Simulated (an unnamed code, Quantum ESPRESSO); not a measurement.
# V(100), 5 layers: capacitance across a vacuum gap, part 5 of 6

Wanted: the capacitance of V(100), 5 layers by the effective screening medium.

Quantum ESPRESSO 7.5; plane-wave DFT, PBE, GBRV ultrasoft pseudopotentials; geometry by the unnamed code with PAW datasets.

So far. Step 8 (Self-consistent run: charge 0.0547 e): Gauss's law asks for a slope of 180.95 q/A = 1.085 eV/Å in the gap; the run gives 1.085. Step 10 (Ground state: constant Fermi level -4.0 eV): Gauss's law asks for a slope of 180.95 q/A = 0.104 eV/Å in the gap; the run gives 0.108.

**11. Ground state: constant Fermi level -4.5 eV**

mu1.in reads:

```
&control
  prefix = 'mu1'
  outdir = './out'
  pseudo_dir = './pseudo'
  calculation = 'scf'
  tprnfor = .true.
/
&system
  ibrav = 0
  nat = 5
  ntyp = 1
  ecutwfc = 40
  ecutrho = 200
  occupations = 'smearing'
  smearing = 'mv'
  degauss = 0.02
  assume_isolated = 'esm'
  esm_bc = 'bc3'
  lgcscf = .true.
  gcscf_mu = -4.5
  gcscf_conv_thr = 0.001
/
&electrons
  conv_thr = 1e-09
  mixing_beta = 0.2
  electron_maxstep = 160
  mixing_mode = 'TF'
  diagonalization = 'rmm-davidson'
  diago_rmm_conv = .false.
  diago_full_acc = .true.
/
ATOMIC_SPECIES
  V   50.9415  v_pbe_v1.4.uspp.F.UPF
CELL_PARAMETERS angstrom
  3.02000000000000 0.00000000000000 0.00000000000000
  0.00000000000000 3.02000000000000 0.00000000000000
  0.00000000000000 0.00000000000000 21.04000000000000
ATOMIC_POSITIONS crystal
  V   0.000000000000 0.000000000000 -0.019179151804
  V   0.500000000000 0.500000000000 0.052588909096
  V   0.000000000000 0.000000000000 0.124356969896
  V   0.500000000000 0.500000000000 0.196161573376
  V   -0.000000000000 -0.000000000000 0.256821737355
K_POINTS automatic
  8 8 1 0 0 0
```

The run is started by

```
$ OMP_NUM_THREADS=1 mpirun -n 4 pw.x -nk 4 -in mu1.in > mu1.out
```

Log:

```text
[banner, memory and clock lines left out]
Program PWSCF v.7.5 starts
[...]
Message from routine iosys:
[...]
Message from routine setup:
[...]
number of electrons       =        65.00
     number of Kohn-Sham states=           40
     kinetic-energy cutoff     =      40.0000  Ry
     charge density cutoff     =     200.0000  Ry
[...]
number of k points=    15  Marzari-Vanderbilt smearing, width (Ry)=  0.0200
[...]
Dense  grid:    61879 G-vectors     FFT dimensions: (  25,  25, 180)
[...]
negative rho (up, down):  4.044E-03 0.000E+00
     Starting wfcs are   50 randomized atomic wfcs
[...]
negative rho (up, down):  4.841E-03 0.000E+00
[...]
estimated scf accuracy    <       0.95250689 Ry
[...]
the Fermi energy          =      -8.77082745 eV
[...]
negative rho (up, down):  4.650E-03 0.000E+00
[...]
estimated scf accuracy    <       1.17122208 Ry
[...]
the Fermi energy          =      -6.57634128 eV
[...]
negative rho (up, down):  4.773E-03 0.000E+00
[...]
estimated scf accuracy    <       0.21500711 Ry
[...]
the Fermi energy          =      -5.23203518 eV
[...]
negative rho (up, down):  5.153E-03 0.000E+00
[...]
estimated scf accuracy    <       0.11653980 Ry
[...]
the Fermi energy          =      -5.19502480 eV
[...]
negative rho (up, down):  5.522E-03 0.000E+00
[...]
estimated scf accuracy    <       0.18146248 Ry
[...]
the Fermi energy          =      -4.39102952 eV
[...]
negative rho (up, down):  5.478E-03 0.000E+00
[...]
estimated scf accuracy    <       0.13898235 Ry
[...]
the Fermi energy          =      -4.25809627 eV
[...]
negative rho (up, down):  5.584E-03 0.000E+00
[...]
estimated scf accuracy    <       0.02664260 Ry
[...]
the Fermi energy          =      -4.04866630 eV
[...]
negative rho (up, down):  5.511E-03 0.000E+00
[...]
estimated scf accuracy    <       0.03535491 Ry
[...]
the Fermi energy          =      -4.05113373 eV
[...]
negative rho (up, down):  5.556E-03 0.000E+00
[...]
estimated scf accuracy    <       0.00479532 Ry
[...]
the Fermi energy          =      -4.45326895 eV
[...]
negative rho (up, down):  5.559E-03 0.000E+00
[...]
estimated scf accuracy    <       0.00650992 Ry
[...]
the Fermi energy          =      -4.43372577 eV
[...]
negative rho (up, down):  5.541E-03 0.000E+00
[...]
estimated scf accuracy    <       0.00245727 Ry
[...]
the Fermi energy          =      -4.33216868 eV
[...]
negative rho (up, down):  5.531E-03 0.000E+00
[...]
estimated scf accuracy    <       0.00082728 Ry
[...]
the Fermi energy          =      -4.32889210 eV
[...]
negative rho (up, down):  5.745E-03 0.000E+00
[...]
estimated scf accuracy    <       0.00000006 Ry
[...]
the Fermi energy          =      -4.49901457 eV
[...]
negative rho (up, down):  5.760E-03 0.000E+00
[...]
estimated scf accuracy    <       0.00000002 Ry
[...]
the Fermi energy          =      -4.49899055 eV
[...]
negative rho (up, down):  5.736E-03 0.000E+00
[...]
estimated scf accuracy    <       0.00000003 Ry
[...]
the Fermi energy          =      -4.49898011 eV
[...]
negative rho (up, down):  5.726E-03 0.000E+00
[...]
estimated scf accuracy    <       0.00000001 Ry
[...]
the Fermi energy          =      -4.49917010 eV
[...]
negative rho (up, down):  5.715E-03 0.000E+00
[...]
estimated scf accuracy    <       0.00000002 Ry
[...]
the Fermi energy          =      -4.49926930 eV
[...]
negative rho (up, down):  5.712E-03 0.000E+00
[...]
estimated scf accuracy    <          3.4E-09 Ry
[...]
the Fermi energy          =      -4.49937805 eV
[...]
negative rho (up, down):  5.720E-03 0.000E+00
[...]
estimated scf accuracy    <          4.2E-09 Ry
[...]
the Fermi energy          =      -4.49947249 eV
[...]
negative rho (up, down):  5.728E-03 0.000E+00
[...]
estimated scf accuracy    <          3.2E-09 Ry
[...]
the Fermi energy          =      -4.49962776 eV
[...]
negative rho (up, down):  5.728E-03 0.000E+00
[...]
estimated scf accuracy    <          2.3E-09 Ry
[...]
the Fermi energy          =      -4.49978375 eV
[...]
negative rho (up, down):  5.734E-03 0.000E+00
[...]
the Fermi energy is    -4.4999 ev
!    total energy              =    -725.16147196 Ry
     estimated scf accuracy    <          6.8E-10 Ry
!    total charge of GC-SCF    =       0.01342128 e
     smearing contrib. (-TS)   =       0.00196550 Ry
     internal energy E=F+TS    =    -725.16343745 Ry
[...]
one-electron contribution =  -41754.56111684 Ry
     hartree contribution      =   20857.08312558 Ry
     xc contribution           =     -97.88950445 Ry
     ewald contribution        =   20270.20849727 Ry
[...]
convergence has been achieved in  49 iterations
     negative rho (up, down):  5.734E-03 0.000E+00
[...]
Total force =     0.066014     Total SCF correction =     0.000182
[...]
```

This step gave:

```
Fermi energy                                                   : -4.500 eV
charge found by GC-SCF                                         : 0.01342 e
slope of the potential above                                   : 0.2684 eV/Å
vacuum line at the upper end of the cell, over the Fermi level : 4.500 eV
```

Gauss's law asks for a slope of 180.95 q/A = 0.266 eV/Å in the gap; the run gives 0.268.

**12. Self-consistent run: between two electrodes with a field of -0.004 Ry/bohr**

bc2 puts electrodes at both ends of the cell; esm_efield times the cell length sets the bias between them, and the slab stays neutral.

bc2.in reads:

```
&control
  prefix = 'bc2'
  outdir = './out'
  pseudo_dir = './pseudo'
  calculation = 'scf'
  tprnfor = .true.
/
&system
  ibrav = 0
  nat = 5
  ntyp = 1
  ecutwfc = 40
  ecutrho = 200
  occupations = 'smearing'
  smearing = 'mv'
  degauss = 0.02
  assume_isolated = 'esm'
  esm_bc = 'bc2'
  esm_efield = -0.004
/
&electrons
  conv_thr = 1e-07
  mixing_beta = 0.4
  electron_maxstep = 120
  mixing_mode = 'local-TF'
/
ATOMIC_SPECIES
  V   50.9415  v_pbe_v1.4.uspp.F.UPF
CELL_PARAMETERS angstrom
  3.02000000000000 0.00000000000000 0.00000000000000
  0.00000000000000 3.02000000000000 0.00000000000000
  0.00000000000000 0.00000000000000 21.04000000000000
ATOMIC_POSITIONS crystal
  V   0.000000000000 0.000000000000 -0.138000444580
  V   0.500000000000 0.500000000000 -0.066232383680
  V   0.000000000000 0.000000000000 0.005535677120
  V   0.500000000000 0.500000000000 0.077340280600
  V   -0.000000000000 -0.000000000000 0.138000444580
K_POINTS automatic
  8 8 1 0 0 0
```

The run is started by

```
$ OMP_NUM_THREADS=1 mpirun -n 4 pw.x -nk 4 -in bc2.in > bc2.out
```

Log:

```text
[banner, memory and clock lines left out]
Program PWSCF v.7.5 starts
[citation notice left out]

[...]
Message from routine setup:
[...]
bravais-lattice index     =            0
     lattice parameter (alat)  =       5.7070  a.u.
     unit-cell volume          =    1294.9596 (a.u.)^3
     number of atoms/cell      =            5
     number of atomic types    =            1
     number of electrons       =        65.00
     number of Kohn-Sham states=           40
     kinetic-energy cutoff     =      40.0000  Ry
     charge density cutoff     =     200.0000  Ry
     scf convergence threshold =      1.0E-07
     mixing beta               =       0.4000
     number of iterations used =            8  local-TF  mixing
     Exchange-correlation=  SLA  PW   PBX  PBC
                           (   1   4   3   4   0   0   0)

     Effective Screening Medium Method
     Boundary Conditions: Metal-Slab-Metal
     total charge in unit cell        =   0.0000
     field strength                   =  -0.0040 Ry/a.u.
     grid points for fit at edges     =        4

[...]
PseudoPot. # 1 for V  read from file:
     ./pseudo/v_pbe_v1.4.uspp.F.UPF
     Pseudo is Ultrasoft + core correction, Zval = 13.0
     Generated by new atomic code, or converted to UPF format
     Using radial grid of  853 points,  6 beta functions with:
                l(1) =   0
                l(2) =   0
                l(3) =   1
                l(4) =   1
                l(5) =   2
                l(6) =   2
     Q(r) pseudized with  8 coefficients,  rinner =    1.100   1.100   1.100
                                                       1.100   1.100

     atomic species   valence    mass     pseudopotential
     V                13.00    50.94150     V ( 1.00)

      8 Sym. Ops. (no inversion) found

[...]
number of k points=    15  Marzari-Vanderbilt smearing, width (Ry)=  0.0200
[...]
Dense  grid:    61879 G-vectors     FFT dimensions: (  25,  25, 180)

     Smooth grid:    44357 G-vectors     FFT dimensions: (  24,  24, 162)

     Check: negative core charge=   -0.000003

     Initial potential from superposition of free atoms

     starting charge      64.9939, renormalised to      65.0000

     negative rho (up, down):  7.224E-03 0.000E+00
     Starting wfcs are   50 randomized atomic wfcs

     Self-consistent Calculation

     iteration #  1     ecut=    40.00 Ry     beta= 0.40
     Davidson diagonalization with overlap
     ethr =  1.00E-02,  avg # of iterations =  2.3

     negative rho (up, down):  8.048E-03 0.000E+00

     total energy              =    -724.36501081 Ry
     estimated scf accuracy    <       7.33550636 Ry

     iteration #  2     ecut=    40.00 Ry     beta= 0.40
[...]
negative rho (up, down):  7.539E-03 0.000E+00

[...]
total energy              =    -724.76762741 Ry
     estimated scf accuracy    <       0.72156357 Ry

     iteration #  3     ecut=    40.00 Ry     beta= 0.40
[...]
negative rho (up, down):  7.610E-03 0.000E+00

[...]
total energy              =    -725.35707649 Ry
     estimated scf accuracy    <       1.53477440 Ry

     iteration #  4     ecut=    40.00 Ry     beta= 0.40
[...]
negative rho (up, down):  7.493E-03 0.000E+00

[...]
total energy              =    -725.43480168 Ry
     estimated scf accuracy    <       1.13908338 Ry

     iteration #  5     ecut=    40.00 Ry     beta= 0.40
[...]
negative rho (up, down):  9.067E-03 0.000E+00

[...]
total energy              =    -724.83172917 Ry
     estimated scf accuracy    <       1.28737552 Ry

     iteration #  6     ecut=    40.00 Ry     beta= 0.40
[...]
negative rho (up, down):  8.039E-03 0.000E+00

[...]
total energy              =    -724.98208511 Ry
     estimated scf accuracy    <       0.83313566 Ry

[...]
iteration # 36     ecut=    40.00 Ry     beta= 0.40
[...]
negative rho (up, down):  8.557E-03 0.000E+00

[...]
total energy              =    -725.16017716 Ry
     estimated scf accuracy    <       0.00000109 Ry

     iteration # 37     ecut=    40.00 Ry     beta= 0.40
[...]
negative rho (up, down):  8.556E-03 0.000E+00

[...]
total energy              =    -725.16019031 Ry
     estimated scf accuracy    <       0.00000063 Ry

     iteration # 38     ecut=    40.00 Ry     beta= 0.40
[...]
negative rho (up, down):  8.538E-03 0.000E+00

[...]
total energy              =    -725.16019655 Ry
     estimated scf accuracy    <       0.00000082 Ry

     iteration # 39     ecut=    40.00 Ry     beta= 0.40
[...]
negative rho (up, down):  8.560E-03 0.000E+00

[...]
End of self-consistent calculation

          k = 0.0000 0.0000 0.0000 (  5501 PWs)   bands (ev):

   -69.0945 -68.9478 -68.6946 -68.5462 -68.3694 -42.9960 -42.9165 -42.8827
   -42.8827 -42.7817 -42.7817 -42.6458 -42.5133 -42.5133 -42.4059 -42.2592
   -42.2592 -42.1504 -42.0451 -42.0451 -11.0125  -9.6585  -8.0752  -7.8300
    -7.6252  -7.2439  -7.0507  -5.6428  -4.9145  -4.7385  -4.6822  -4.6404
    -4.6404  -4.4565  -4.4564  -4.2365  -4.2364  -4.1525  -4.0022  -3.2373

          k = 0.0000 0.1250 0.0000 (  5505 PWs)   bands (ev):

   -69.0907 -68.9408 -68.6870 -68.5491 -68.3749 -43.0016 -42.9414 -42.9114
   -42.8744 -42.8086 -42.7640 -42.6221 -42.5758 -42.5045 -42.3546 -42.2919
   -42.2674 -42.1262 -42.0635 -42.0613 -10.7158  -9.4034  -7.9206  -7.6844
    -7.4578  -7.2058  -6.8766  -5.6978  -5.0774  -5.0719  -4.8885  -4.8672
    -4.6036  -4.5500  -4.4451  -4.3532  -4.0830  -3.7517  -3.6728  -3.5215

[...]
the Fermi energy is    -4.8679 ev

!    total energy              =    -725.16018732 Ry
     estimated scf accuracy    <       0.00000006 Ry
     smearing contrib. (-TS)   =       0.00202409 Ry
     internal energy E=F+TS    =    -725.16221142 Ry

     The total energy is F=E-TS. E is the sum of the following terms:
     one-electron contribution =  -25188.66600092 Ry
     hartree contribution      =   12573.25447797 Ry
     xc contribution           =     -97.89195803 Ry
     ewald contribution        =   11988.14126957 Ry

     convergence has been achieved in  39 iterations

     negative rho (up, down):  8.560E-03 0.000E+00

     Forces acting on atoms (cartesian axes, Ry/au):

     atom    1 type  1   force =     0.00000000    0.00000000    0.05092065
     atom    2 type  1   force =     0.00000000    0.00000000   -0.03971321
     atom    3 type  1   force =     0.00000000    0.00000000   -0.01091851
     atom    4 type  1   force =     0.00000000    0.00000000    0.00212310
     atom    5 type  1   force =     0.00000000    0.00000000   -0.00243025

     Total force =     0.065572     Total SCF correction =     0.001229

[...]
```

This step gave:

| Property | Result |
| --- | --- |
| Fermi energy | -4.868 eV |
| slope of the potential below | 0.2120 eV/Å |
| vacuum line at the lower end of the cell, over the Fermi level | 2.705 eV |
| slope of the potential above | 0.2136 eV/Å |
| vacuum line at the upper end of the cell, over the Fermi level | 4.869 eV |

The potential energy, planar mean oscillates, so the rows of the table below give means over windows of 1.46 Å about each position, cut where the curve ends. Its maxima inside the range that stand out by 2 % of the span (Å: eV): -5.7: 3.62, -2.1: -5.96, -0.6: -6.06, 0.8: -6.05, 2.2: -9.94. Its minima: -2.9: -14.3, -1.4: -14.0, 0.1: -14.1, 1.6: -14.4, 2.8: -14.5.

Electrostatic potential energy of an electron; zero at the Fermi level. Table of potential energy, planar mean by z; means over each step:

z (Å), potential energy, planar mean (eV) and a bar from the least value:
```
    -9.79        2.9 ###########################
    -8.33        3.2 ###########################
    -6.87        3.5 ############################
    -5.41        3.5 ############################
    -3.95       -1.0 ####################
    -2.49      -10.1 ###
    -1.03      -10.0 ###
     0.43      -10.1 ###
     1.89      -11.9 
     3.35       -7.5 ########
     4.81        3.0 ###########################
     6.27        3.9 #############################
     7.73        4.3 #############################
     9.19        4.6 ##############################
```

The set field of -0.103 V/Å over 21.0 Å is a bias of 2.16 V; the two ends of the cell differ by 2.16 eV. The slope in the vacuum is 0.214 eV/Å in size, more than the set field, because the slab carries little of the drop.

(Part 5 of 6 ends here.)

[Logs are printed without paths, hosts, clocks, repeated set-up lines and the standing remarks that a program may print on its own settings, such as how far it seeks lower states.]

[Hosts, paths, dates, database ids (printed as entryN), source tags and the programs' standing remarks are cut or masked in the printed files.]

[Maps of the electrostatic potential energy from the unnamed code leave out the sawtooth potential of an applied field or a dipole correction, so their vacuum need not be flat; planar profiles and work functions include it.]
